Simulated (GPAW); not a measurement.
# Collinear magnetic orders of MnCl2 monolayer with GPAW

Does MnCl2 monolayer prefer parallel or opposed moments, or none?

Calculated with GPAW 26.7.0; LDA; plane waves with GPAW's PAW setups, scalar-relativistic.

This is a report of a sequence of runs, with most program output left out.

### Step 1. Set-up

The cell holds 3 atoms: 1 Mn and 2 Cl. Its edges and angles: a = 3.686 Å, b = 3.686 Å, c = 17.912 Å, α = 90.0°, β = 90.0°, γ = 120.0°. It derives from MnCl2. one layer cut from the bulk crystal, unrelaxed, 15 A of vacuum. Vacuum lies along c.

As a file:

```
Mn Cl
1.0
     3.68600    0.00000    0.00000
    -1.84300    3.19217    0.00000
     0.00000    0.00000   17.91167
Mn Cl
1 2
Direct
  0.00000 0.00000 0.50000
  0.66667 0.33333 0.58128
  0.33333 0.66667 0.41872
```

### Step 2. Run 1 (ferro +)

The parallel start comes first: it fits the smallest cell, keeps the most symmetry and shows whether parallel moments form.

Input file order1.py:

```python
import json
import numpy as np
from ase import Atoms
from ase.parallel import paropen, parprint
from gpaw import GPAW

atoms = Atoms(['Mn', 'Cl', 'Cl'],
    cell=[[3.686, 0.0, 0.0],
         [-1.843, 3.19217, 0.0],
         [0.0, 0.0, 17.911667]],
    scaled_positions=[[0.0, 0.0, 0.5],
         [0.666667, 0.333333, 0.581278],
         [0.333333, 0.666667, 0.418722]],
    pbc=True,
    magmoms=[4.5, 0.0, 0.0])
atoms.calc = GPAW(mode={'name': 'pw', 'ecut': 550},
    xc='LDA',
    kpts={'size': (6, 6, 1), 'gamma': True},
    occupations={'name': 'fermi-dirac', 'width': 0.02},
    convergence={'density': 1e-05, 'energy': 1e-05},
    maxiter=200,
    symmetry={'tolerance': 1e-4},
    txt='order1.txt')
e = atoms.get_potential_energy(force_consistent=True)
res = {'free_energy': e, 'energy_sigma0': atoms.get_potential_energy(), 'fermi_energy': atoms.calc.get_fermi_level()}
res['moments'] = atoms.get_magnetic_moments().tolist()
res['total'] = atoms.get_magnetic_moment()
parprint('site moments (muB):', np.round(res['moments'], 3))
parprint(f"total moment: {res['total']:.3f} muB")
parprint(f'free energy: {e:.6f} eV')
atoms.calc.write('order1.gpw')
with paropen('results.json', 'w') as f:
    json.dump(res, f)
```

Run with:

```sh
> OMP_NUM_THREADS=1 mpirun -n 2 gpaw python order1.py > order1.log
```

Elapsed: 25 s, on 2 MPI ranks of Arm Neoverse V2, shared host; peak memory 0.52 GiB; 50 s of CPU time.

Spin moment in the augmentation sphere by atom:

```
atom  spin moment in the augmentation sphere (μB)
 Mn1                                         4.32
 Cl2                                         0.07
 Cl3                                         0.07
```

Read from the output:

| Quantity | Value |
| --- | --- |
| magnetization | 5 μB |
| final state | ferromagnetic |

After 21 cycles the largest moment stands at 4.32 μB.

### Step 3. Order 2, typed as antiferro q=(0,1/2,0) +-

An opposed order shows whether the pairs that it reverses prefer unlike signs.

This order needs a doubled cell of 6 atoms. Its mesh is chosen so that both cells sample the same points.

Input file order2.py:

```python
import json
import numpy as np
from ase import Atoms
from ase.parallel import paropen, parprint
from gpaw import GPAW

atoms = Atoms(['Mn', 'Mn', 'Cl', 'Cl', 'Cl', 'Cl'],
    cell=[[3.686, 0.0, 0.0],
         [-3.686, 6.38434, 0.0],
         [0.0, 0.0, 17.911667]],
    scaled_positions=[[0.0, 0.0, 0.5],
         [0.0, 0.5, 0.5],
         [0.666667, 0.1666665, 0.581278],
         [0.666667, 0.6666665, 0.581278],
         [0.333333, 0.3333335, 0.418722],
         [0.333333, 0.8333335, 0.418722]],
    pbc=True,
    magmoms=[4.5, -4.5, 0.0, 0.0, 0.0, 0.0])
atoms.calc = GPAW(mode={'name': 'pw', 'ecut': 550},
    xc='LDA',
    kpts={'size': (6, 3, 1), 'gamma': True},
    occupations={'name': 'fermi-dirac', 'width': 0.02},
    convergence={'density': 1e-05, 'energy': 1e-05},
    maxiter=200,
    symmetry={'tolerance': 1e-4},
    txt='order2.txt')
e = atoms.get_potential_energy(force_consistent=True)
res = {'free_energy': e, 'energy_sigma0': atoms.get_potential_energy(), 'fermi_energy': atoms.calc.get_fermi_level()}
res['moments'] = atoms.get_magnetic_moments().tolist()
res['total'] = atoms.get_magnetic_moment()
parprint('site moments (muB):', np.round(res['moments'], 3))
parprint(f"total moment: {res['total']:.3f} muB")
parprint(f'free energy: {e:.6f} eV')
atoms.calc.write('order2.gpw')
with paropen('results.json', 'w') as f:
    json.dump(res, f)
```

Run with:

```sh
> OMP_NUM_THREADS=1 mpirun -n 2 gpaw python order2.py > order2.log
```

Elapsed: 2.6 min, on 2 MPI ranks; peak memory 0.88 GiB; 5.3 min of CPU time.

Spin moment in the augmentation sphere by atom:

```
atom  spin moment in the augmentation sphere (μB)
 Mn1                                         4.30
 Mn2                                        -4.30
 Cl3                                         0.02
 Cl4                                        -0.02
 Cl5                                        -0.02
 Cl6                                         0.02
```

Numbers from this step:

- magnetization: 0 μB
- final state: antiferromagnetic

It lies 16.7 meV a seeded atom under the first start, and its largest moment is 4.30 μB against 4.32 μB.

### Step 4. Order 3, typed as no spin polarisation

A run without seeds gives the energy of the state without moments.

Input file nospin.py:

```python
import json
import numpy as np
from ase import Atoms
from ase.parallel import paropen, parprint
from gpaw import GPAW

atoms = Atoms(['Mn', 'Cl', 'Cl'],
    cell=[[3.686, 0.0, 0.0],
         [-1.843, 3.19217, 0.0],
         [0.0, 0.0, 17.911667]],
    scaled_positions=[[0.0, 0.0, 0.5],
         [0.666667, 0.333333, 0.581278],
         [0.333333, 0.666667, 0.418722]],
    pbc=True)
atoms.calc = GPAW(mode={'name': 'pw', 'ecut': 550},
    xc='LDA',
    kpts={'size': (6, 6, 1), 'gamma': True},
    occupations={'name': 'fermi-dirac', 'width': 0.02},
    convergence={'density': 1e-05, 'energy': 1e-05},
    maxiter=200,
    symmetry={'tolerance': 1e-4},
    txt='nospin.txt')
e = atoms.get_potential_energy(force_consistent=True)
res = {'free_energy': e, 'energy_sigma0': atoms.get_potential_energy(), 'fermi_energy': atoms.calc.get_fermi_level()}
parprint(f'free energy: {e:.6f} eV')
atoms.calc.write('nospin.gpw')
with paropen('results.json', 'w') as f:
    json.dump(res, f)
```

Run with:

```sh
> OMP_NUM_THREADS=1 mpirun -n 2 gpaw python nospin.py > nospin.log
```

The job ended after 14 s (2 MPI ranks; peak memory 0.44 GiB; 27 s of CPU time).

Numbers from this step:

| Property | Result |
| --- | --- |
| final state | non-magnetic (no spin polarisation) |

It lies 2525 meV a seeded atom over the first start.

### Step 5. Another try

A slip in the input shows what the program catches and what it lets pass.

Input file run.py:

```python
import json
import numpy as np
from ase import Atoms
from ase.parallel import paropen, parprint
from gpaw import GPAW

atoms = Atoms(['Mn', 'Cl', 'Cl'],
    cell=[[3.686, 0.0, 0.0],
         [-1.843, 3.19217, 0.0],
         [0.0, 0.0, 17.911667]],
    scaled_positions=[[0.0, 0.0, 0.5],
         [0.666667, 0.333333, 0.581278],
         [0.333333, 0.666667, 0.418722]],
    pbc=True,
    magmoms=[4.5, 0.0, 0.0])
atoms.calc = GPAW(mode={'name': 'pw', 'ecut': 80},
    xc='LDA',
    kpts={'size': (6, 6, 1), 'gamma': True},
    occupations={'name': 'fermi-dirac', 'width': 0.02},
    convergence={'density': 1e-05, 'energy': 1e-05},
    maxiter=75,
    symmetry={'tolerance': 1e-4},
    txt='run.txt')
e = atoms.get_potential_energy(force_consistent=True)
res = {'free_energy': e, 'energy_sigma0': atoms.get_potential_energy(), 'fermi_energy': atoms.calc.get_fermi_level()}
res['moments'] = atoms.get_magnetic_moments().tolist()
res['total'] = atoms.get_magnetic_moment()
parprint('site moments (muB):', np.round(res['moments'], 3))
parprint(f"total moment: {res['total']:.3f} muB")
parprint(f'free energy: {e:.6f} eV')
atoms.calc.write('run.gpw')
with paropen('results.json', 'w') as f:
    json.dump(res, f)
```

Run with:

```sh
> OMP_NUM_THREADS=1 mpirun -n 2 gpaw python run.py > run.log
```

Elapsed: 4.6 s, on 2 MPI ranks; peak memory 0.29 GiB; 8.8 s of CPU time.

The run converged, but its input is faulty, so its numbers are not to be trusted.

The fault in the input: a cutoff far too low.

The largest moment is 0.233 μB against 4.32 μB in the first run, and the free energy lies +158 eV from it.

So small a basis of waves describes the states badly; the cutoff must rise until moments and differences stand still.

### Step 6. Energies of the orders

These are free energies at a smearing of 0.02 eV, so its entropy term is in the differences. They are divided by the number of seeded atoms, so that cells of unlike size compare. Wavevectors q in the names are fractions of the reciprocal vectors of the first run's cell.

Orders:

```
                   start        final state  typed order kept  energy over the lowest (meV a seeded atom)  largest site moment (μB)  net moment (μB a primitive cell)  mesh matched  CPU time (s)
                 ferro +      ferromagnetic               yes                                       16.71                     4.323                                 5           yes         50.36
antiferro q=(0,1/2,0) +-  antiferromagnetic               yes                                           0                     4.297                                 0           yes         315.6
    no spin polarisation       non-magnetic                 -                                        2541                         0                                 0           yes         27.48
```

### Step 7. Summary of results

```
lowest state found                 : antiferromagnetic (typed antiferro q=(0,1/2,0) +-)
largest site moment                : 4.30 μB
next state                         : ferromagnetic, 16.7 meV a seeded atom higher
energy gained by spin polarisation : 2541 meV a seeded atom
```

In words: The lowest state found is antiferromagnetic, reached from the start antiferro q=(0,1/2,0) +-, with moments up to 4.30 μB. The next state costs 17 meV a seeded atom. This is the lowest of 3 finished starts, no proof of the ground state.

[Logs and program files are shortened in this print: banners, set-up blocks, solver, clock and traceback lines can be left out without a mark of their own.]

[Logs are printed without paths, hosts, clocks, repeated set-up lines and the standing remarks that a program may print on its own settings, such as how far it seeks lower states.]

[Hosts, paths, dates, database ids (printed as entryN), source tags and the programs' standing remarks are cut or masked in the printed files.]

[Where a cell is said to come from a database of computed structures, the database is the Materials Project.]
